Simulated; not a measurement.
**Se on Al(111), fcc start, 2x2 cell: work function, bands and core levels**

Aim: how the adsorbate changes the work function, the valence spectrum and the core levels in Se on Al(111), fcc start, 2x2 cell.

Main program and level: unnamed code; DFT, PBE, plane-wave PAW, default files, scalar-relativistic.

Most raw output is cut from this account.

### Step 1. The structure

The cell holds 4 atoms: 4 Al. Its edges and angles: a = 2.857 Å, b = 2.857 Å, c = 21.997 Å, α = 90.0°, β = 90.0°, γ = 60.0°. It derives from Al. Vacuum lies along c.

Structure file:

```cif
data_structure
_symmetry_space_group_name_H-M 'P 1'
_symmetry_Int_Tables_number 1
_cell_length_a 2.8567
_cell_length_b 2.8567
_cell_length_c 21.9975
_cell_angle_alpha 90.000
_cell_angle_beta 90.000
_cell_angle_gamma 60.000
_cell_volume 155.47
loop_
_atom_site_label
_atom_site_type_symbol
_atom_site_fract_x
_atom_site_fract_y
_atom_site_fract_z
_atom_site_occupancy
Al1 Al 0.00000 0.00000 0.65905 1
Al2 Al 0.66667 0.66667 0.55302 1
Al3 Al 0.33333 0.33333 0.44698 1
Al4 Al 0.00000 0.00000 0.34095 1
```

### Step 2. The clean face

The clean face is the reference for what the added atoms change.

Input file input.yaml:

```yaml
crystal:
  lattice:
    - [2.856711396, 0.0, 0.0]
    - [1.428355698, 2.4739846402, 0.0]
    - [0.0, 0.0, 21.9974852626]
  atoms:
    - { symbol: Al, position: [0.0, 0.0, 0.659051937] }
    - { symbol: Al, position: [0.666666667, 0.666666667, 0.553017312] }
    - { symbol: Al, position: [0.333333333, 0.333333333, 0.446982688] }
    - { symbol: Al, position: [0.0, 0.0, 0.340948063] }
kpoints:
  mp_grid: { grid: [18, 18, 1] }
scf:
  occupations: { method: fermi_dirac, width: 0.05 }
  n_extra_bands: 12
hamiltonian:
  xc: pbe
  pseudopotentials: { kind: paw }
output:
  forces: true
  write_potential: true
  volumetric_format: []
  dos:
    projected: true
    de: 0.05
    e_range: [-30, 12]
    method: { smearing: { sigma: 0.1, scheme: gaussian } }
efield:
  axis: 3
  dipole_correction: true
relax:
  f_tol: 0.03
  max_steps: 50
  constraints: [{ sites: [2, 3] }]
```

On the command line:

```sh
dft run input.yaml --threads 4 --pin off --max-ram 12288MiB --backend cpu --events-out ev --progress --plain --runs-dir out
```

The job ended after 5.3 s (4 threads of Arm Neoverse V2, shared host; peak memory 0.42 GiB; 20 s of CPU time).

Step by step:

| step | energy less that of the first step (eV) | largest force component (eV/Å) |
| --- | --- | --- |
| 1 | 0.0000 | 0.1258 |
| 2 | -0.0018 | 0.0386 |
| 3 | -0.0019 | 0.0034 |

Forces are held to the 6 operations that the run works with; a distortion that breaks them can't arise in this run.

The atoms that moved most (Å):

| atom | dx | dy | dz | length |
| --- | --- | --- | --- | --- |
| Al2 | 0.000 | 0.000 | -0.038 | 0.038 |
| Al1 | 0.000 | 0.000 | -0.028 | 0.028 |

Final coordinates:

```xyz
4
Lattice="2.8567 0.0000 0.0000 1.4284 2.4740 0.0000 0.0000 0.0000 21.9975" Properties=species:S:1:pos:R:3
Al    0.0000    0.0000   14.4691
Al    2.8567    1.6493   12.1271
Al    1.4284    0.8247    9.8325
Al    0.0000    0.0000    7.5000
```

This step gave:

- free energy: -2149.2586 eV
- energy at zero smearing: -2149.2493 eV
- smearing term TS: 0.01846 eV
- Fermi energy: 1.110 eV
- symmetry operations: 6
- zero of energy: Fermi level
- share of occupied states in no projected shell: 0.0161 of the occupied states in the window
- DOS at the Fermi level: 2.296 states/eV/cell
- work function, upper face: 4.024 eV
- work function, lower face: 4.026 eV

The DOS has structure finer than the step of the table below, so its rows give means over 0.5 eV, whole bins alone (the curve runs from -12.5 to 7.28 eV). Peaks (eV: height): total 2.58: 3.30, 2.98: 3.26, 4.28: 3.81, 5.17: 3.46, 5.67: 3.72, 5.97: 3.90, 6.78: 4.19; Al 3p -2.83: 1.87, -1.62: 1.78, 0.88: 2.19, 2.58: 2.22, 2.98: 2.27, 3.58: 1.97, 4.28: 2.15; Al 3s -5.33: 0.670, -0.03: 0.802, 0.88: 0.725, 1.48: 0.895, 2.27: 0.750, 2.58: 0.697, 3.67: 0.744.

Table of DOS by E, zero at the Fermi level; means over each step; values in states/eV/cell:

| E (eV) | total | Al 3p | Al 3s |
| --- | --- | --- | --- |
| -11.5 | 0 | 0 | 0 |
| -11.0 | 0.0457 | 0.00893 | 0.0367 |
| -10.5 | 0.296 | 0.104 | 0.193 |
| -10.0 | 0.333 | 0.168 | 0.164 |
| -9.5 | 0.578 | 0.313 | 0.265 |
| -9.0 | 0.597 | 0.357 | 0.239 |
| -8.5 | 0.567 | 0.358 | 0.208 |
| -8.0 | 0.865 | 0.535 | 0.328 |
| -7.5 | 0.863 | 0.546 | 0.315 |
| -7.0 | 0.994 | 0.649 | 0.340 |
| -6.5 | 0.824 | 0.544 | 0.276 |
| -6.0 | 1.15 | 0.741 | 0.399 |
| -5.5 | 1.21 | 0.721 | 0.476 |
| -5.0 | 1.26 | 0.785 | 0.461 |
| -4.5 | 1.21 | 0.776 | 0.421 |
| -4.0 | 1.35 | 0.899 | 0.433 |
| -3.5 | 1.27 | 0.885 | 0.370 |
| -3.0 | 1.81 | 1.34 | 0.443 |
| -2.5 | 1.61 | 1.21 | 0.365 |
| -2.0 | 1.24 | 0.937 | 0.271 |
| -1.5 | 1.67 | 1.17 | 0.456 |
| -1.0 | 1.55 | 0.980 | 0.517 |
| -0.5 | 1.63 | 1.09 | 0.471 |
| 0.0 | 2.05 | 1.30 | 0.650 |
| 0.5 | 1.63 | 1.10 | 0.429 |
| 1.0 | 2.12 | 1.48 | 0.507 |
| 1.5 | 1.93 | 1.19 | 0.578 |
| 2.0 | 1.86 | 1.20 | 0.476 |
| 2.5 | 2.41 | 1.54 | 0.587 |
| 3.0 | 2.12 | 1.42 | 0.401 |
| 3.5 | 2.43 | 1.44 | 0.572 |
| 4.0 | 2.61 | 1.40 | 0.406 |
| 4.5 | 2.86 | 1.53 | 0.419 |
| 5.0 | 2.99 | 1.61 | 0.438 |
| 5.5 | 2.94 | 1.41 | 0.321 |
| 6.0 | 3.54 | 1.59 | 0.307 |
| 6.5 | 3.39 | 1.32 | 0.325 |
| 7.0 | 3.21 | 1.19 | 0.203 |

Maxima picked by a test of local sharpness, so broad peaks and shoulders can be missing; peaks within 0.45 eV of a curve's cut are left out. Valence peaks, by row, the first 40 of 70 rows:

| photon energy (eV) | binding energy (eV) | height (% of the maximum within 13 eV) | main shell | its share (%) |
| --- | --- | --- | --- | --- |
| 21.2 | 7.65 | 46.51 | Al 3s | 56.84 |
| 21.2 | 7.1 | 50.89 | Al 3s | 54.35 |
| 21.2 | 6.65 | 45.61 | Al 3s | 54.09 |
| 21.2 | 6.15 | 59.1 | Al 3s | 53.02 |
| 21.2 | 5.3 | 74.15 | Al 3s | 56.36 |
| 21.2 | 4.25 | 70.1 | Al 3s | 52.36 |
| 21.2 | 3.7 | 67.93 | Al 3s | 50.74 |
| 21.2 | 3.2 | 74.75 | Al 3p | 55.43 |
| 21.2 | 2.85 | 89.23 | Al 3p | 58.31 |
| 21.2 | 2.4 | 81.93 | Al 3p | 60.08 |
| 21.2 | 2 | 61.96 | Al 3p | 61.53 |
| 21.2 | 1.65 | 92.37 | Al 3p | 58.75 |
| 21.2 | 0.85 | 81.66 | Al 3p | 52.16 |
| 21.2 | 0.15 | 100 | Al 3s | 50.34 |
| 60 | 7.65 | 44.39 | Al 3p | 55.62 |
| 60 | 7.1 | 49.05 | Al 3p | 58.38 |
| 60 | 6.65 | 44.31 | Al 3p | 58.63 |
| 60 | 6.15 | 57.64 | Al 3p | 59.94 |
| 60 | 5.3 | 71.35 | Al 3p | 56.96 |
| 60 | 4.25 | 68.6 | Al 3p | 61.02 |
| 60 | 3.7 | 67.74 | Al 3p | 62.57 |
| 60 | 3.15 | 77.26 | Al 3p | 68.7 |
| 60 | 2.85 | 92.69 | Al 3p | 70.65 |
| 60 | 2.4 | 86.46 | Al 3p | 72.36 |
| 60 | 2 | 66.23 | Al 3p | 73.8 |
| 60 | 1.65 | 96.28 | Al 3p | 71.12 |
| 60 | 0.85 | 82.76 | Al 3p | 65.22 |
| 60 | 0.15 | 100 | Al 3p | 63.15 |
| 400 | 7.65 | 47.24 | Al 3s | 62.62 |
| 400 | 7.1 | 51.39 | Al 3s | 60.25 |
| 400 | 6.65 | 46.03 | Al 3s | 59.99 |
| 400 | 6.15 | 59.49 | Al 3s | 58.96 |
| 400 | 5.3 | 75.23 | Al 3s | 62.18 |
| 400 | 4.25 | 70.45 | Al 3s | 58.33 |
| 400 | 3.7 | 67.99 | Al 3s | 56.75 |
| 400 | 3.2 | 73.7 | Al 3s | 50.59 |
| 400 | 2.85 | 87.38 | Al 3p | 52.34 |
| 400 | 2.4 | 79.87 | Al 3p | 54.16 |
| 400 | 2 | 60.19 | Al 3p | 55.65 |
| 400 | 1.65 | 90.36 | Al 3p | 52.78 |

From the Fermi level. Table of planar mean, electrostatic potential by z:

| z (Å) | planar mean, electrostatic potential (eV) |
| --- | --- |
| 0.0 | 4.02 |
| 0.5 | 4.03 |
| 1.0 | 4.03 |
| 1.5 | 4.03 |
| 2.0 | 4.03 |
| 2.5 | 4.03 |
| 3.0 | 4.03 |
| 3.5 | 4.02 |
| 4.0 | 4.02 |
| 4.5 | 3.99 |
| 5.0 | 3.92 |
| 5.5 | 3.66 |
| 6.0 | 2.77 |
| 6.5 | -0.166 |
| 7.0 | -5.99 |
| 7.5 | -7.28 |
| 8.0 | -6.06 |
| 8.5 | -1.03 |
| 9.0 | -2.52 |
| 9.5 | -6.97 |
| 10.0 | -7.33 |
| 10.5 | -4.50 |
| 11.0 | -0.699 |
| 11.5 | -4.94 |
| 12.0 | -7.37 |
| 12.5 | -6.81 |
| 13.0 | -2.08 |
| 13.5 | -1.21 |
| 14.0 | -6.27 |
| 14.5 | -7.28 |
| 15.0 | -5.74 |
| 15.5 | 0.130 |
| 16.0 | 2.86 |
| 16.5 | 3.68 |
| 17.0 | 3.92 |
| 17.5 | 3.99 |
| 18.0 | 4.01 |
| 18.5 | 4.02 |
| 19.0 | 4.02 |
| 19.5 | 4.02 |
| 20.0 | 4.02 |
| 20.5 | 4.02 |
| 21.0 | 4.02 |
| 21.5 | 4.02 |

The spectra weight each projected shell by its atomic cross section (Dirac–Hartree–Slater) and angular factor, for linear light with the analyser at 54.7° from the polarisation. Broadening, on top of any smearing of the DOS itself: a Gaussian of 0.1 eV and a Lorentzian of 0.05 eV plus 0.03 times the binding energy (full widths), Fermi edge at 77 K. Each atom is damped by exp[−depth/(λ cos θ)], θ = 0° from the normal, λ from the universal curve. Curves are cut 10 eV under the photon energy, above any shell that the free atom's threshold puts out of reach, or at the lower edge of the window: 11.2 eV at 21.2 eV, 12.6 eV at 60 eV, 12.6 eV at 400 eV, 12.6 eV at 1486.7 eV and 12.6 eV at 8047.8 eV. Dipole terms alone, which is rough above 3 keV; no background, satellites or final-state effects.

Share of each shell in the spectrum's area (%), by photon energy:

| shell | 21.2 eV | 60 eV | 400 eV | 1486.7 eV | 8047.8 eV |
| --- | --- | --- | --- | --- | --- |
| Al 3s | 52.1 | 38.8 | 58.0 | 81.2 | 95.4 |
| Al 3p | 47.9 | 61.2 | 42.0 | 18.8 | 4.6 |

At the Fermi level the DOS is 2.30 states/eV a cell, and on the broadened curves Al 3p holds 60 % of the total there.

### Step 3. Relaxation

System of this step: Al16Se. The cell holds 17 atoms: 1 Se and 16 Al. Its edges and angles: a = 5.713 Å, b = 5.713 Å, c = 23.547 Å, α = 90.0°, β = 90.0°, γ = 60.0°. It derives from Al. How the cell was made: adsorbate; added: Se; site: fcc; coverage 0.25 monolayer; cell: 2x2; on one face. Regions: ad, 1 atom (1 Se); L1, 4 atoms (4 Al); L2, 4 atoms (4 Al); L3, 4 atoms (4 Al); rest, 4 atoms (4 Al). Vacuum lies along c.

The cut or typed positions aren't at rest, and spectra shift with geometry, so the relaxation comes first. 8 atoms are held to stand for the bulk. A dipole correction cancels the field between unlike faces.

Input file input.yaml:

```yaml
crystal:
  lattice:
    - [5.713422792, 0.0, 0.0]
    - [2.856711396, 4.9479692804, 0.0]
    - [0.0, 0.0, 23.5474852626]
  atoms:
    - { symbol: Se, position: [0.168855617, 0.166666667, 0.681494651] }
    - { symbol: Al, position: [0.0, 0.0, 0.615670213] }
    - { symbol: Al, position: [0.5, 0.0, 0.615670213] }
    - { symbol: Al, position: [0.0, 0.5, 0.615670213] }
    - { symbol: Al, position: [0.5, 0.5, 0.615670213] }
    - { symbol: Al, position: [0.833333333, 0.333333333, 0.516615258] }
    - { symbol: Al, position: [0.333333333, 0.333333333, 0.516615258] }
    - { symbol: Al, position: [0.833333333, 0.833333333, 0.516615258] }
    - { symbol: Al, position: [0.333333333, 0.833333333, 0.516615258] }
    - { symbol: Al, position: [0.166666667, 0.166666667, 0.417560303] }
    - { symbol: Al, position: [0.666666667, 0.166666667, 0.417560303] }
    - { symbol: Al, position: [0.166666667, 0.666666667, 0.417560303] }
    - { symbol: Al, position: [0.666666667, 0.666666667, 0.417560303] }
    - { symbol: Al, position: [0.0, 0.0, 0.318505349] }
    - { symbol: Al, position: [0.5, 0.0, 0.318505349] }
    - { symbol: Al, position: [0.0, 0.5, 0.318505349] }
    - { symbol: Al, position: [0.5, 0.5, 0.318505349] }
kpoints:
  mp_grid: { grid: [6, 6, 1] }
scf:
  occupations: { method: fermi_dirac, width: 0.05 }
  n_extra_bands: 14
hamiltonian:
  xc: pbe
  pseudopotentials: { kind: paw }
output:
  forces: true
  write_potential: true
  volumetric_format: []
efield:
  axis: 3
  dipole_correction: true
relax:
  f_tol: 0.03
  max_steps: 45
  constraints: [{ sites: [9, 10, 11, 12, 13, 14, 15, 16] }]
```

Run time: 51 s. Hardware: 4 threads; peak memory 1.3 GiB; 3.3 min of CPU time.

Relaxation path:

| step | energy less that of the first step (eV) | largest force component (eV/Å) |
| --- | --- | --- |
| 1 | 0.0000 | 4.5797 |
| 2 | -0.7312 | 1.3166 |
| 3 | -0.8068 | 0.2118 |
| 4 | -0.8212 | 0.0420 |
| 5 | -0.8213 | 0.0023 |

The atoms that moved most (Å):

| atom | dx | dy | dz | length |
| --- | --- | --- | --- | --- |
| Se1 | -0.012 | 0.000 | 0.266 | 0.267 |
| Al5 | 0.000 | 0.000 | -0.158 | 0.158 |
| Al8 | 0.000 | 0.000 | -0.119 | 0.119 |
| Al3 | 0.065 | -0.038 | 0.007 | 0.075 |
| Al4 | 0.000 | 0.075 | 0.007 | 0.075 |
| Al2 | -0.065 | -0.038 | 0.007 | 0.075 |
| Al6 | 0.022 | -0.013 | 0.001 | 0.026 |
| Al9 | 0.000 | 0.026 | 0.001 | 0.026 |

This step gave:

```
free energy               : -14067.8591 eV
energy at zero smearing   : -14067.8325 eV
smearing term TS          : 0.05321 eV
Fermi energy              : 1.115 eV
symmetry operations       : 1
work function, upper face : 4.416 eV
work function, lower face : 4.024 eV
```

The relaxation ends 48 meV an atom lower, with a largest force component of 0.0023 eV/Å on the free atoms. For the work function, upper face, step 2 gave 4.02 eV; this run, with 17 atoms, gives 4.42 eV (+10 %).

### Step 4. Layer-resolved bands, DOS and potential

This is the main run. States are solved along the surface zone's path and weighed by where they lie along the normal, since photoemission sees the top layers. The cell holds 4 small cells, so the bands are unfolded.

Input file input.yaml:

```yaml
crystal:
  lattice:
    - [5.713422792, 0.0, 0.0]
    - [2.856711396, 4.9479692804, 0.0]
    - [0.0, 0.0, 23.5474852626]
  atoms:
    - { symbol: Se, position: [0.1666788904, 0.1666662912, 0.6928041019] }
    - { symbol: Al, position: [-0.0075832904, -0.0075913975, 0.615975465] }
    - { symbol: Al, position: [0.5151878487, -0.0075905402, 0.6159764498] }
    - { symbol: Al, position: [-0.0075828779, 0.5151806452, 0.6159759708] }
    - { symbol: Al, position: [0.5000081985, 0.4999996105, 0.6089688749] }
    - { symbol: Al, position: [0.8385205858, 0.3307429661, 0.5166668482] }
    - { symbol: Al, position: [0.3307507815, 0.3307440067, 0.5166676151] }
    - { symbol: Al, position: [0.8333376897, 0.8333332712, 0.5115497381] }
    - { symbol: Al, position: [0.33075035, 0.8385125895, 0.5166672487] }
    - { symbol: Al, position: [0.166666667, 0.166666667, 0.417560303] }
    - { symbol: Al, position: [0.666666667, 0.166666667, 0.417560303] }
    - { symbol: Al, position: [0.166666667, 0.666666667, 0.417560303] }
    - { symbol: Al, position: [0.666666667, 0.666666667, 0.417560303] }
    - { symbol: Al, position: [0.0, 0.0, 0.318505349] }
    - { symbol: Al, position: [0.5, 0.0, 0.318505349] }
    - { symbol: Al, position: [0.0, 0.5, 0.318505349] }
    - { symbol: Al, position: [0.5, 0.5, 0.318505349] }
kpoints:
  mp_grid: { grid: [12, 12, 1] }
scf:
  occupations: { method: fermi_dirac, width: 0.05 }
  n_extra_bands: 19
hamiltonian:
  xc: pbe
  pseudopotentials: { kind: paw }
output:
  forces: true
  write_potential: true
  volumetric_format: []
  efg: { contact_densities: true }
  dos:
    projected:
      site_lists:
        adsorbate: [0]
        layer_1: [1, 2, 3, 4]
        layer_2: [5, 6, 7, 8]
        layer_3: [9, 10, 11, 12]
        other_layers: [13, 14, 15, 16]
    de: 0.05
    e_range: [-30, 12]
    method: { smearing: { sigma: 0.15, scheme: gaussian } }
  eigenstates:
    kpoints:
      - [0.33333333, -0.33333333, 0.0]
      - [0.25, -0.375, 0.0]
      - [0.16666667, -0.41666667, 0.0]
      - [0.08333333, -0.45833333, 0.0]
      - [0.0, 0.5, 0.0]
      - [-0.08333333, 0.45833333, 0.0]
      # [... 29 more points ...]
      - [0.25, 0.5, 0.0]
      - [0.29166667, -0.41666667, 0.0]
    e_range: [-8.0, 4.0]
    unfold:
      supercell_matrix: [[2, 0, 0], [0, 2, 0], [0, 0, 1]]
      layers:
        axis: 3
        edges: [0.148636, 0.433865, 0.433965, 0.562717, 0.562817, 0.862672]
efield:
  axis: 3
  dipole_correction: true
```

It took 57 s on 4 threads; peak memory 1.9 GiB.

Numbers from this step:

* free energy: -14067.8680 eV
* energy at zero smearing: -14067.8383 eV
* smearing term TS: 0.05942 eV
* Fermi energy: 1.106 eV
* symmetry operations: 6
* share of occupied states in no projected shell: 0.015 of the occupied states in the window
* DOS at the Fermi level: 6.954 states/eV/cell
* work function, upper face: 4.432 eV
* work function, lower face: 4.050 eV

A(k,E), total over k along the path and E. Zero: Fermi level.

Ten even steps from '_' (0.01 eV⁻¹) to '@' (3.13 eV⁻¹), each cell a mean:
```
::--++::====**==..__....::........--==..--::....::++======::
--++--::++****::::::__..______::----::::::..::----==++++==--
++==::==--++++____..--========::..::--==::::..--::==**----++
++--++==++##::________..__________..==--..::::::::::--==++++
--==++++++==--..__________________..::::==::--......==--==--
::++====##==__....______________..::--==..--::--::--======::
==::--##==......::::________....::....::--::::::--====--::==
::--++====..______..--------::::..____------::==--::::++--..
**++==##..::..______..........________::--::--........--****
++**@@==..__....__________________..::::==--::::..::--++**++
##%%++::::..__....________________....__::::::------::--++##
####==..............__________........::--++::::::--====####
@@**::--............::..........__....__..--++==++==::==**@@
@@--::..::........::::::----::..::......::--====----++++##@@
..==::::..::____..................____::::::==++++********..
..::::::....--..__________________..::::__::==**++++%%**::..
__::==..::____--::______________..--..__..::--@@@@%%--______
____::--..::____::==--..__..::==--______--::::....__________
____....::::::______..--==--::________--..::--______________
______==::..::::__________________..--....--..______________
______..==::__::::______________..--....==::________________
________..--::__::==..______..----____--::__________________
```
Columns: k along the path (Å⁻¹) from 0 to 3.47; rows upwards: E (eV) from -7.7 to 3.7.

A(k,E), top over k along the path and E. Zero: Fermi level.

Values in eV⁻¹, 12 rows by 16 columns, each cell a mean:
```
0.32 0.35 0.49 0.52 0.24 0.16 0.31 0.21 0.28 0.38 0.29 0.22 0.25 0.37 0.45 0.35
0.42 0.40 0.49 0.31 0.11 0.23 0.24 0.28 0.15 0.23 0.32 0.26 0.27 0.33 0.42 0.39
0.34 0.43 0.48 0.22 0.12 0.08 0.08 0.06 0.07 0.15 0.30 0.21 0.18 0.22 0.38 0.40
0.32 0.42 0.31 0.11 0.19 0.16 0.09 0.12 0.22 0.16 0.23 0.27 0.31 0.31 0.36 0.27
0.48 0.42 0.22 0.16 0.08 0.17 0.26 0.23 0.11 0.08 0.21 0.30 0.22 0.19 0.31 0.54
0.60 0.51 0.21 0.12 0.12 0.07 0.07 0.07 0.08 0.16 0.20 0.23 0.25 0.29 0.37 0.48
0.61 0.32 0.20 0.22 0.19 0.15 0.10 0.12 0.19 0.19 0.23 0.43 0.38 0.41 0.42 0.66
0.57 0.33 0.27 0.14 0.21 0.25 0.28 0.27 0.22 0.17 0.26 0.37 0.42 0.45 0.64 0.64
0.32 0.36 0.25 0.32 0.13 0.11 0.13 0.12 0.10 0.23 0.19 0.32 0.65 0.74 0.52 0.29
0.05 0.29 0.23 0.09 0.23 0.24 0.19 0.22 0.27 0.15 0.22 0.29 0.38 0.23 0.12 0.04
0.04 0.11 0.27 0.26 0.07 0.06 0.09 0.08 0.05 0.16 0.21 0.24 0.04 0.03 0.03 0.04
0.01 0.02 0.19 0.17 0.26 0.15 0.01 0.05 0.23 0.18 0.23 0.09 0.01 0.01 0.02 0.02
```
Columns: k along the path (Å⁻¹) from 0 to 3.47; rows upwards: E (eV) from -7.7 to 3.7.

A(k,E), middle over k along the path and E. Zero: Fermi level.

Ten even steps from '0' (0.00 eV⁻¹) to '9' (1.46 eV⁻¹), each cell a mean:
```
113122330000000002211101132221
132123511100000012111011223321
321223400011111101221111133212
313224100000000000220111111233
123323100000000000112110013122
132253000000000001221211113221
211341000100000010012111222212
112340000011111100031212112411
322611100000000000011120101243
337300100000000000113111112343
465110000000000000001111211134
463000000100000010012411122344
751100000010001000000232321226
811010000111111010001222122259
131101000000000000011132222561
010100100000000000110132238710
022010011000000001001119993000
002111001210001210002011100000
002101100012221000020030000000
000400110000000000200310000000
000130011000000002002200000000
000022001210000220012100000000
```
Columns: k along the path (Å⁻¹) from 0 to 3.47; rows upwards: E (eV) from -7.7 to 3.7.

A(k,E), bottom over k along the path and E. Zero: Fermi level.

Ten even steps from '0' (0.00 eV⁻¹) to '9' (1.22 eV⁻¹), each cell a mean:
```
346244742000000013414311254453
463256623300000243223223355644
642436500155555312342323257445
635468200001110001431233324566
345564320000000001223232224553
264584012000000012351323234542
424941112300001121123223455324
247541000133333310034325323532
655612100011111000014331212377
469410110000000001214432234564
984221111000000001002333432259
973112111100000111123522223469
941211111111111101101253442579
531011112222332122112344346766
132212000111111100022147788641
012200310000000001320136656400
014120033000000014101236652000
001412002431112430003221000000
001132200024543100031220000000
000321220000000001312310000000
000032022000000013114200000000
000013202410001330041000000000
```
Columns: k along the path (Å⁻¹) from 0 to 3.47; rows upwards: E (eV) from -7.7 to 3.7.

(Continued in part 2 of 3.)

[Logs are printed without paths, hosts, clocks, repeated set-up lines and the standing remarks that a program may print on its own settings, such as how far it seeks lower states.]

[Hosts, paths, dates, database ids (printed as entryN), source tags and the programs' standing remarks are cut or masked in the printed files.]

[Maps of the electrostatic potential energy from the program leave out the sawtooth potential of an applied field or a dipole correction, so their vacuum need not be flat; work functions include it.]
